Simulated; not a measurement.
## Simulated STM of Fe monolayer on Co(0001), started antiferromagnetic

Wanted: filled- and empty-state images of Fe monolayer on Co(0001), started antiferromagnetic.

Main program and level: unnamed code; plane-wave DFT, PBE, built-in PAW, in the first sound run; inputs show where later runs differ.

This is a report of a sequence of runs, with most program output left out.

In doubt: warnings of the run leave room for a lower electronic state, so energies may not be the lowest and differences between runs may mislead.

## 1. Starting point

The cell holds 10 atoms: 8 Co and 2 Fe. Its edges and angles: a = 5.020 Å, b = 2.510 Å, c = 25.142 Å, α = 90.0°, β = 90.0°, γ = 60.0°. Vacuum lies along c.

## 2. Relaxing the slab

The structure is relaxed first, because levels and dipoles at a surface follow the positions of the outer atoms.

Contents of input.yaml:

```yaml
crystal:
  lattice:
    - [5.02, 0.0, 0.0]
    - [1.255, 2.1737237635, 0.0]
    - [0.0, 0.0, 25.14244]
  atoms:
    - { symbol: Co, position: [0.0, 0.0, 0.3380737908], spin: 1.7 }
    - { symbol: Co, position: [0.5, 0.0, 0.3380737908], spin: 1.7 }
    - { symbol: Co, position: [0.33333333, 0.66666667, 0.4190368954], spin: 1.7 }
    - { symbol: Co, position: [0.83333333, 0.66666667, 0.4190368954], spin: 1.7 }
    - { symbol: Co, position: [0.0, 0.0, 0.5], spin: 1.7 }
    - { symbol: Co, position: [0.5, 0.0, 0.5], spin: 1.7 }
    - { symbol: Co, position: [0.33333333, 0.66666667, 0.5809631046], spin: 1.7 }
    - { symbol: Co, position: [0.83333333, 0.66666667, 0.5809631046], spin: 1.7 }
    - { symbol: Fe, position: [0.0, 0.0, 0.6619262092], spin: 3.0 }
    - { symbol: Fe, position: [0.5, 0.0, 0.6619262092], spin: -3.0 }
magnetization:
  spin_polarized: true
kpoints:
  mp_grid: { grid: [7, 13, 1] }
hamiltonian:
  xc: pbe
scf:
  occupations: { method: fermi_dirac, width: 0.1 }
  convergence: { dr2_threshold: 1.0e-08 }
efield:
  axis: 3
  dipole_correction: true
  ramp_position: 0.97
  ramp_width: 0.06
relax:
  f_tol: 0.015
  max_steps: 90
  constraints: [{ sites: [0, 1, 2, 3] }]
output:
  write_potential: true
  write_density: true
  volumetric_format: npy
```

The run is started by

```console
> dft run input.yaml --threads 4 --pin off --max-ram 12288MiB --backend cpu --events-out ev --progress --plain --runs-dir out
```

Run time: 12 min. Hardware: 4 threads of Arm Neoverse V1, shared host; peak memory 2.3 GiB.

The steps of the relaxation:

| step | energy less that of the first step (eV) | largest force component (eV/Å) |
| --- | --- | --- |
| 1 | 0.0000 | 0.3304 |
| 2 | -0.0165 | 0.2296 |
| 3 | -0.0270 | 0.0372 |
| 4 | -0.0273 | 0.0156 |
| 5 | -0.0274 | 0.0025 |

The atoms that moved most (Å):

| atom | dx | dy | dz | length |
| --- | --- | --- | --- | --- |
| Fe9 | 0.014 | -0.008 | -0.137 | 0.137 |
| Co8 | -0.003 | 0.002 | -0.067 | 0.068 |
| Fe10 | 0.013 | -0.007 | -0.059 | 0.061 |
| Co7 | 0.013 | -0.007 | -0.043 | 0.046 |
| Co6 | -0.006 | 0.004 | -0.024 | 0.025 |
| Co5 | 0.004 | -0.001 | -0.009 | 0.010 |

This step gave:

```yaml
energy_at_zero_smearing: -49966.5713 eV
total_moment: 12.63 μB
work_function_upper_face: 4.960 eV
work_function_lower_face: 4.985 eV
dipole_along_the_normal: 0.001517 e·Å
step_between_the_vacuum_levels: -0.02515 eV
```

Site moment by atom:

| atom | site moment (μB) |
| --- | --- |
| Co1 | 1.81 |
| Co2 | 1.81 |
| Co3 | 1.73 |
| Co4 | 1.73 |
| Co5 | 1.68 |
| Co6 | 1.65 |
| Co7 | 1.37 |
| Co8 | 1.46 |
| Fe9 | 2.27 |
| Fe10 | -2.34 |

The relaxation took 5 steps and lowered the energy by 0.027 eV; the largest force on the free atoms ends at 0.0025 eV/Å.

The work function of the upper face is 4.96 eV.

## 3. Images and spectra

This step: plane-wave DFT, PBE, built-in PAW; Tersoff-Hamann images.

In the Tersoff-Hamann model the current follows the density of the states between the Fermi level and the bias, at the tip's place. That density is a faint tail, so the mesh is dense, empty bands are added and converged tightly, and narrow windows give the spectrum.

Contents of input.yaml:

```yaml
crystal:
  lattice:
    - [5.02, 0.0, 0.0]
    - [1.255, 2.1737237635, 0.0]
    - [0.0, 0.0, 25.14244]
  atoms:
    - { symbol: Co, position: [0.0, 0.0, 0.3380737908], spin: 1.7 }
    - { symbol: Co, position: [0.5, 0.0, 0.3380737908], spin: 1.7 }
    - { symbol: Co, position: [0.33333333, 0.66666667, 0.4190368954], spin: 1.7 }
    - { symbol: Co, position: [0.83333333, 0.66666667, 0.4190368954], spin: 1.7 }
    - { symbol: Co, position: [0.0010086245, -0.0006623084, 0.4996370944], spin: 1.7 }
    - { symbol: Co, position: [0.4984078056, 0.0019701814, 0.4990294723], spin: 1.7 }
    - { symbol: Co, position: [0.3367987988, 0.6635290454, 0.5792506711], spin: 1.7 }
    - { symbol: Co, position: [0.8325014297, 0.6677414127, 0.5782819103], spin: 1.7 }
    - { symbol: Fe, position: [0.0036441942, -0.0035322514, 0.6564964567], spin: 3.0 }
    - { symbol: Fe, position: [0.503404644, -0.0031256236, 0.6595628115], spin: -3.0 }
magnetization:
  spin_polarized: true
kpoints:
  mp_grid: { grid: [18, 30, 1] }
hamiltonian:
  xc: pbe
scf:
  occupations: { method: fermi_dirac, width: 0.05 }
  convergence: { dr2_threshold: 1.0e-09 }
  n_extra_bands: 22
efield:
  axis: 3
  dipole_correction: true
  ramp_position: 0.97
  ramp_width: 0.06
output:
  band_densities:
    - { e_range: [-0.2, 0] }
    - { e_range: [-0.7, 0] }
    - { e_range: [-1.5, 0] }
    - { e_range: [0, 0.2] }
    - { e_range: [0, 0.7] }
    - { e_range: [0, 1.5] }
    - { e_range: [-2.0, -1.8] }
    - { e_range: [-1.8, -1.6] }
    - { e_range: [-1.6, -1.4] }
    - { e_range: [-1.4, -1.2] }
    - { e_range: [-1.2, -1.0] }
    - { e_range: [-1.0, -0.8] }
    - { e_range: [-0.8, -0.6] }
    - { e_range: [-0.6, -0.4] }
    - { e_range: [-0.4, -0.2] }
    - { e_range: [0.2, 0.4] }
    - { e_range: [0.4, 0.6] }
    - { e_range: [0.6, 0.8] }
    - { e_range: [0.8, 1.0] }
    - { e_range: [1.0, 1.2] }
    - { e_range: [1.2, 1.4] }
    - { e_range: [1.4, 1.6] }
    - { e_range: [1.6, 1.8] }
    - { e_range: [1.8, 2.0] }
  band_residual_tolerance: 0.0001
  dos: { projected: true, e_range: [-5, 4] }
  write_potential: true
  write_density: true
  volumetric_format: npy
```

It took 28 min on 4 threads; peak memory 8.6 GiB.

This step gave:

```
energy at zero smearing        : -49966.5762 eV
total moment                   : 12.70 μB
work function, upper face      : 4.968 eV
work function, lower face      : 4.990 eV
dipole along the normal        : 0.001319 e·Å
decay constant at -0.2 V       : 1.158 Å⁻¹
decay constant at -0.7 V       : 1.196 Å⁻¹
decay constant at -1.5 V       : 1.234 Å⁻¹
decay constant at +0.2 V       : 1.125 Å⁻¹
decay constant at +0.7 V       : 1.129 Å⁻¹
decay constant at +1.5 V       : 1.079 Å⁻¹
step between the vacuum levels : -0.02186 eV
```

Tip height over the top atom over a1 and a2. Constant current at the density 9.492e-04 e/Å^3, sample bias +0.7 V, tip polarisation 0.4 along the up spin.

Ten even steps from '0' (2.19 Å) to '9' (2.69 Å):
```
001246799999865310
001246789999875320
001246789999875320
001245789999875421
001245789999875421
001345788998875421
111346788998865421
112346788988765421
112356788888765321
112356788988765321
112356789988764321
012356889988764321
012357899998764310
002357899998764210
001357899998764210
001356899998764210
001356899999864310
001346899999865310
```
Columns: a1 from 0 to 0.944; rows upwards: a2 from 0 to 0.944.

Tip height over the top atom over a1 and a2. Constant current at the density 8.874e-05 e/Å^3, sample bias +1.5 V, tip polarisation 0.4 along the up spin.

Ten even steps from '0' (3.964 Å) to '9' (4.037 Å):
```
001245789998753200
001245789998753200
001245789998753200
001245789998753200
001245789998753200
001245789998753200
001245788988653200
001245788988653200
001245788987653200
001246789987653200
001246789987653200
001246789987653200
001246789987653200
001246789998653100
001246789998653100
001246789998653100
001246789998753200
001246789998753200
```
Columns: a1 from 0 to 0.944; rows upwards: a2 from 0 to 0.944.

Tip height over the top atom over a1 and a2. Constant current at the density 8.090e-06 e/Å^3, sample bias -0.2 V, tip polarisation 0.4 along the up spin.

Values in Å, 12 rows by 16 columns, each cell a mean:
```
3.973 3.973 3.978 3.986 3.995 4.004 4.012 4.018 4.021 4.022 4.019 4.013 4.005 3.996 3.986 3.978
3.972 3.973 3.978 3.986 3.996 4.006 4.014 4.019 4.023 4.022 4.019 4.013 4.005 3.995 3.985 3.977
3.972 3.973 3.978 3.986 3.997 4.007 4.016 4.022 4.025 4.024 4.020 4.013 4.004 3.994 3.985 3.977
3.972 3.972 3.977 3.986 3.997 4.007 4.017 4.024 4.027 4.025 4.021 4.013 4.004 3.994 3.984 3.977
3.972 3.972 3.976 3.985 3.995 4.007 4.017 4.025 4.028 4.027 4.022 4.015 4.005 3.994 3.984 3.977
3.972 3.972 3.976 3.984 3.994 4.006 4.016 4.025 4.029 4.029 4.024 4.016 4.006 3.995 3.985 3.977
3.972 3.971 3.975 3.983 3.993 4.004 4.015 4.023 4.029 4.029 4.025 4.018 4.007 3.996 3.985 3.977
3.972 3.971 3.975 3.982 3.992 4.003 4.013 4.022 4.028 4.029 4.025 4.018 4.008 3.997 3.986 3.977
3.972 3.972 3.975 3.982 3.991 4.001 4.011 4.019 4.026 4.027 4.024 4.018 4.008 3.997 3.986 3.978
3.973 3.972 3.976 3.983 3.991 4.001 4.010 4.018 4.024 4.025 4.023 4.017 4.008 3.997 3.987 3.978
3.973 3.973 3.977 3.983 3.992 4.001 4.009 4.016 4.021 4.023 4.021 4.016 4.007 3.997 3.987 3.978
3.973 3.973 3.978 3.985 3.993 4.002 4.010 4.016 4.021 4.022 4.020 4.015 4.007 3.997 3.986 3.978
```
Columns: a1 from 0 to 0.944; rows upwards: a2 from 0 to 0.944.

Tip height over the top atom over a1 and a2. Constant current at the density 5.904e-05 e/Å^3, sample bias -1.5 V.

Ten even steps from '0' (3.989 Å) to '9' (4.010 Å):
```
011346789988754211
012346789998754210
001346789998754210
001346799998753210
001346799998753200
001346799998753200
001346799998753200
001246799999764200
001246799999764200
001246799999864210
001246789999864310
001246789999865310
001246789999865310
001246789999865320
001246789998765321
001246789998765321
011346789998764321
011346789998764321
```
Columns: a1 from 0 to 0.944; rows upwards: a2 from 0 to 0.944.

Density over a1 and a2. Constant height 4 Å over the top atom, sample bias -0.2 V, tip polarisation 0.4 along the up spin.

Ten even steps from '_' (7.57 × 1e-6 e/Å³) to '@' (8.69 × 1e-6 e/Å³):
```
______..--==++**##%%%%%%##**==--::__
______..--==**####%%%%%%##**==--::__
______..--==**##%%%%%%%%##**==--..__
______..--==**##%%%%%%%%##**==--..__
______..--==**##%%@@@@%%##**==--..__
______..--==**%%@@@@@@%%##**==--..__
______..--==**%%@@@@@@%%##**==--..__
______..::==**%%@@@@@@@@%%**==--..__
______..::==**##@@@@@@@@%%**==--..__
______..::==**##@@@@@@@@%%**++--..__
______..::==++##%%@@@@@@%%**++--::__
______..::--++##%%@@@@@@%%##++--::__
______..::--++**%%@@@@@@%%##++--::__
______..::--++**##%%@@@@%%##++--::__
______..::--++**##%%@@%%%%**++--::__
______..::--++**##%%%%%%%%**++--::__
______..::==++**##%%%%%%##**++--::__
______..::==++**##%%%%%%##**++--::__
```
Columns: a1 from 0 to 0.944; rows upwards: a2 from 0 to 0.944.

Table of local density of states 4 A over the top atom by energy, zero at the Fermi level; values in e/(Å³ eV):

| energy (eV) | mean over the cell | over the first top atom | over the second top atom | over Fe (atom 9) | over Co (atom 7) |
| --- | --- | --- | --- | --- | --- |
| -1.90 | 6.9e-6 | 6.2e-6 | 7.2e-6 | 6.2e-6 | 7.8e-6 |
| -1.70 | 7.5e-6 | 6.6e-6 | 8.0e-6 | 6.6e-6 | 8.0e-6 |
| -1.50 | 1.3e-5 | 1.2e-5 | 1.3e-5 | 1.2e-5 | 1.4e-5 |
| -1.30 | 1.8e-5 | 2.1e-5 | 1.5e-5 | 2.1e-5 | 1.7e-5 |
| -1.10 | 4.0e-5 | 4.7e-5 | 3.3e-5 | 4.7e-5 | 3.8e-5 |
| -0.90 | 3.3e-5 | 3.5e-5 | 3.0e-5 | 3.5e-5 | 3.1e-5 |
| -0.70 | 3.2e-5 | 2.7e-5 | 3.6e-5 | 2.7e-5 | 3.4e-5 |
| -0.50 | 5.5e-5 | 4.8e-5 | 6.1e-5 | 4.8e-5 | 5.8e-5 |
| -0.30 | 6.7e-5 | 6.3e-5 | 7.0e-5 | 6.3e-5 | 6.8e-5 |
| -0.10 | 4.4e-5 | 4.0e-5 | 4.7e-5 | 4.0e-5 | 4.5e-5 |
| 0.10 | 4.2e-5 | 3.6e-5 | 4.7e-5 | 3.6e-5 | 4.2e-5 |
| 0.30 | 4.9e-5 | 4.0e-5 | 5.8e-5 | 4.0e-5 | 5.3e-5 |
| 0.50 | 4.2e-5 | 3.2e-5 | 5.3e-5 | 3.2e-5 | 4.6e-5 |
| 0.70 | 4.6e-5 | 4.3e-5 | 4.9e-5 | 4.3e-5 | 4.5e-5 |
| 0.90 | 8.0e-5 | 9.3e-5 | 6.9e-5 | 9.3e-5 | 7.4e-5 |
| 1.10 | 6.0e-5 | 7.0e-5 | 5.1e-5 | 7.0e-5 | 5.5e-5 |
| 1.30 | 8.2e-5 | 8.7e-5 | 7.8e-5 | 8.7e-5 | 8.1e-5 |
| 1.50 | 8.9e-5 | 8.8e-5 | 9.0e-5 | 8.8e-5 | 9.0e-5 |
| 1.70 | 1.2e-4 | 1.2e-4 | 1.3e-4 | 1.2e-4 | 1.2e-4 |
| 1.90 | 1.5e-4 | 1.5e-4 | 1.5e-4 | 1.5e-4 | 1.5e-4 |

Spin polarisation of the vacuum states at 4 A against energy, zero at the Fermi level:

| energy (eV) | mean over the cell | over the first top atom | over the second top atom | over Fe (atom 9) | over Co (atom 7) |
| --- | --- | --- | --- | --- | --- |
| -1.90 | 0.0805 | 0.278 | -0.0819 | 0.278 | 0.00579 |
| -1.70 | 0.139 | 0.361 | -0.0343 | 0.361 | 0.0533 |
| -1.50 | 0.287 | 0.496 | 0.0810 | 0.496 | 0.236 |
| -1.30 | 0.278 | 0.556 | -0.0977 | 0.556 | 0.119 |
| -1.10 | 0.471 | 0.656 | 0.220 | 0.656 | 0.341 |
| -0.90 | 0.231 | 0.471 | -0.0464 | 0.471 | 0.104 |
| -0.70 | -0.296 | 0.0381 | -0.542 | 0.0381 | -0.464 |
| -0.50 | -0.452 | -0.244 | -0.616 | -0.244 | -0.522 |
| -0.30 | -0.411 | -0.252 | -0.557 | -0.252 | -0.450 |
| -0.10 | -0.194 | -0.146 | -0.240 | -0.146 | -0.183 |
| 0.10 | 0.0568 | 0.0704 | 0.0512 | 0.0704 | 0.111 |
| 0.30 | 0.341 | 0.242 | 0.420 | 0.242 | 0.401 |
| 0.50 | 0.368 | 0.164 | 0.498 | 0.164 | 0.445 |
| 0.70 | 0.104 | -0.152 | 0.333 | -0.152 | 0.272 |
| 0.90 | -0.448 | -0.670 | -0.148 | -0.670 | -0.304 |
| 1.10 | -0.208 | -0.389 | 0.0384 | -0.389 | -0.0773 |
| 1.30 | 0.156 | -0.00436 | 0.327 | -0.00436 | 0.226 |
| 1.50 | 0.249 | 0.200 | 0.289 | 0.200 | 0.279 |
| 1.70 | 0.0387 | 0.0107 | 0.0657 | 0.0107 | 0.0630 |
| 1.90 | 0.0708 | 0.0505 | 0.0890 | 0.0505 | 0.0796 |

States from -1.5 to 0 eV. Planar mean of the window's density against height over the top atom:

| height over the top atom (Å) | planar mean of the window's density (e/Å³) |
| --- | --- |
| 1.50 | 0.0207 |
| 1.75 | 0.0123 |
| 2.00 | 0.00703 |
| 2.25 | 0.00397 |
| 2.50 | 0.00221 |
| 2.75 | 0.00123 |
| 3.00 | 6.8e-4 |
| 3.25 | 3.7e-4 |
| 3.50 | 2.0e-4 |
| 3.75 | 1.1e-4 |
| 4.00 | 5.9e-5 |
| 4.25 | 3.2e-5 |
| 4.50 | 1.7e-5 |
| 4.75 | 9.1e-6 |
| 5.00 | 4.9e-6 |
| 5.25 | 2.6e-6 |
| 5.50 | 1.4e-6 |
| 5.75 | 7.4e-7 |
| 6.00 | 4.0e-7 |
| 6.25 | 2.1e-7 |
| 6.50 | 1.1e-7 |
| 6.75 | 6.1e-8 |
| 7.00 | 3.3e-8 |

Projected DOS per atom over height of the atomic layer and energy from the Fermi level. Layers: Co2 Co2 Co2 Co2 Fe2 from below.

Values in states/eV, 22 rows by 5 columns, each cell a mean:
```
0.11 0.14 0.14 0.15 0.15
0.15 0.18 0.16 0.19 0.19
0.18 0.20 0.17 0.19 0.23
0.22 0.22 0.21 0.22 0.28
0.27 0.26 0.27 0.27 0.37
0.33 0.30 0.32 0.33 0.62
0.87 1.12 1.17 1.00 1.40
1.67 1.78 1.68 1.53 1.82
1.36 1.06 0.87 1.14 2.17
1.17 0.78 0.96 1.01 1.62
1.22 1.13 1.16 1.62 1.68
2.65 2.64 2.88 2.38 1.34
2.92 2.46 2.38 2.35 1.66
2.45 1.81 1.65 1.99 1.61
2.03 1.60 1.69 1.94 2.01
2.78 2.26 2.19 2.04 2.08
2.02 1.98 2.09 1.63 1.71
1.11 1.39 1.47 1.35 1.71
1.30 1.51 1.40 1.45 1.68
0.79 1.15 1.11 1.30 1.04
0.74 1.21 1.03 1.14 0.81
0.41 0.79 0.83 0.72 0.43
```
Columns: height of the atomic layer (Å) from 8.5 to 16.5; rows upwards: energy from the Fermi level (eV) from -4.97 to 3.92.

Site moment by atom:

| atom | site moment (μB) |
| --- | --- |
| Co1 | 1.81 |
| Co2 | 1.82 |
| Co3 | 1.74 |
| Co4 | 1.74 |
| Co5 | 1.69 |
| Co6 | 1.66 |
| Co7 | 1.39 |
| Co8 | 1.48 |
| Fe9 | 2.28 |
| Fe10 | -2.35 |

Spin density in the ca plane at fractional y = 0.000, with atoms of Co and Fe within 0.2 Å of it.

Values in e/Å³, 7 rows by 16 columns, each cell a mean:
```
 0.3  1.0  0.0  0.0  0.2  1.0  0.0  0.0  0.3  1.1  0.1  0.0  0.0  0.0  0.0  0.0
 0.0  0.0  0.0  0.1  0.0  0.0  0.0  0.1  0.0  0.0  0.0  0.0  0.0  0.0  0.0  0.0
 0.1  0.4  0.0  0.0  0.1  0.4  0.0  0.0 -0.2 -0.7 -0.1  0.0  0.0  0.0  0.0  0.0
 0.6  2.6  0.0  0.0  0.3  2.5  0.0  0.0 -0.5 -2.7 -0.1  0.0  0.0  0.0  0.0  0.0
 0.0  0.1  0.0  0.1  0.0  0.1  0.0  0.1 -0.1 -0.2  0.0  0.0  0.0  0.0  0.0  0.0
 0.0  0.0  0.0  0.1  0.0  0.0  0.0  0.1  0.0  0.1  0.0  0.0  0.0  0.0  0.0  0.0
 0.5  2.1  0.0  0.0  0.3  2.1  0.0  0.0  0.6  2.1  0.1  0.0  0.0  0.0  0.0  0.0
```
Columns run along c (16.0 Å, from fractional 0.30 to 0.94 of the cell), rows up along a (5.0 Å). Atoms in or near the plane, at fractional coordinates: Co at (0.34, 0.00), Co at (0.34, 0.50), Co at (0.50, 0.00), Co at (0.50, 0.50), Fe at (0.66, 0.00), Fe at (0.66, 0.50).

Band density in the ca plane at fractional y = 0.000, with atoms of Co and Fe within 0.2 Å of it.

Ten steps, logarithmic in the rise over the least value, from '0' (0.00 Å⁻³) to '9' (0.65 Å⁻³), each cell a mean:
```
14786200000136863100001478731000000000000000
12333211111013332111111344321000000000000000
11111101231001110112211122211000000000000000
11111101231001111123311122211000000000000000
12333111111123332112211245421000000000000000
23686200000126873100111379742100000000000000
24897200000128982000011479842100000000000000
13554200110135552111111257631000000000000000
11221101221111111112311123321000000000000000
11111001221000000123321112111000000000000000
11222111221011111122211222221000000000000000
13555211110125552111111366631000000000000000
14897200000027973100001389721000000000000000
```
Columns run along c (16.0 Å, from fractional 0.30 to 0.94 of the cell), rows up along a (5.0 Å). Atoms in or near the plane, at fractional coordinates: Co at (0.34, 0.00), Co at (0.34, 0.50), Co at (0.50, 0.00), Co at (0.50, 0.50), Fe at (0.66, 0.00), Fe at (0.66, 0.50).

Band density in the ca plane at fractional y = 0.000, with atoms of Co and Fe within 0.2 Å of it.

Ten steps, logarithmic in the rise over the least value, from '0' (0.0 Å⁻³) to '9' (2.7 Å⁻³), each cell a mean:
```
13685200000126863100001367621000000000000000
12333111111113331112111233321000000000000000
11111111232101110123321111111000000000000000
11111111232101111123321111111000000000000000
12333111111113431112211134321000000000000000
13685200000136863100110268632100000000000000
13796200000137973100001378742100000000000000
12554200110125652111111245521100000000000000
11221111221112221113321112211000000000000000
11111012332001110123321111111000000000000000
11221111221112221112211122211000000000000000
12564200110124642101111356521000000000000000
13796200000137973100001379731000000000000000
```
Columns run along c (16.0 Å, from fractional 0.30 to 0.94 of the cell), rows up along a (5.0 Å). Atoms in or near the plane, at fractional coordinates: Co at (0.34, 0.00), Co at (0.34, 0.50), Co at (0.50, 0.00), Co at (0.50, 0.50), Fe at (0.66, 0.00), Fe at (0.66, 0.50).

By hand: a state at energy E under a flat barrier decays with κ = 0.512 √(barrier in eV) Å⁻¹. For the window at +0.2 V the mean barrier is 4.97 − (+0.10) = 4.87 eV, so κ = 1.13 Å⁻¹ for states at the zone centre; the fit gives 1.13 Å⁻¹. The two agree.

Over the biases and setpoints the corrugation runs from 0.0087 to 0.41 Å.

## 4. A changed input

A run with a changed input: it repeats the earlier run that gave the images with kpoints.mp_grid.grid from [18, 30, 1] to [4, 7, 1]; its output block differs too.

input.yaml, the sections that differ from step 3:

```yaml
kpoints:
  mp_grid: { grid: [4, 7, 1] }
output:
  band_densities: [{ e_range: [-0.7, 0] }, { e_range: [0, 0.7] }]
  write_potential: true
  write_density: true
  volumetric_format: npy
# crystal, magnetization, hamiltonian, scf, efield: as in step 3
```

Wall time 75 s (4 threads); peak memory 1.5 GiB.

| quantity | this run | earlier run | difference |
| --- | --- | --- | --- |
| work function, upper face (eV) | 4.932 | 4.968 | -0.036 |
| work function, lower face (eV) | 4.953 | 4.990 | -0.037 |
| dipole along the normal (e·Å) | 0.001289 | 0.001319 | -2.9e-5 |
| total moment (μB) | 12.66 | 12.70 | -0.035 |
| decay constant at -0.7 V (Å⁻¹) | 1.201 | 1.196 | 0.0053 |
| corrugation at -0.7 V, setpoint from 2.5 Å (Å) | 0.1721 | 0.1523 | 0.020 |
| corrugation at -0.7 V, setpoint from 2.5 Å, polarised tip (Å) | 0.1186 | 0.09766 | 0.021 |
| decay constant at +0.7 V (Å⁻¹) | 1.115 | 1.129 | -0.014 |
| corrugation at +0.7 V, setpoint from 2.5 Å (Å) | 0.3670 | 0.4059 | -0.039 |

What moves beyond 0.01 in its unit (for the dipole 0.5 % and 5e-5 e·Å, for corrugations under 0.1 Å a tenth of their size): corrugation at +0.7 V, setpoint from 2.5 Å (-0.0389 Å), work function, lower face (-0.0368 eV), work function, upper face (-0.0364 eV), corrugation at -0.7 V, setpoint from 2.5 Å, polarised tip (+0.0209 Å) and corrugation at -0.7 V, setpoint from 2.5 Å (+0.0198 Å), among others.

The change shows in the results, which are not taken further.

(Continued in part 2 of 2.)

[Logs are printed without paths, hosts, clocks, repeated set-up lines and the standing remarks that a program may print on its own settings, such as how far it seeks lower states.]

[Hosts, paths, dates, database ids (printed as entryN), source tags and the programs' standing remarks are cut or masked in the printed files.]
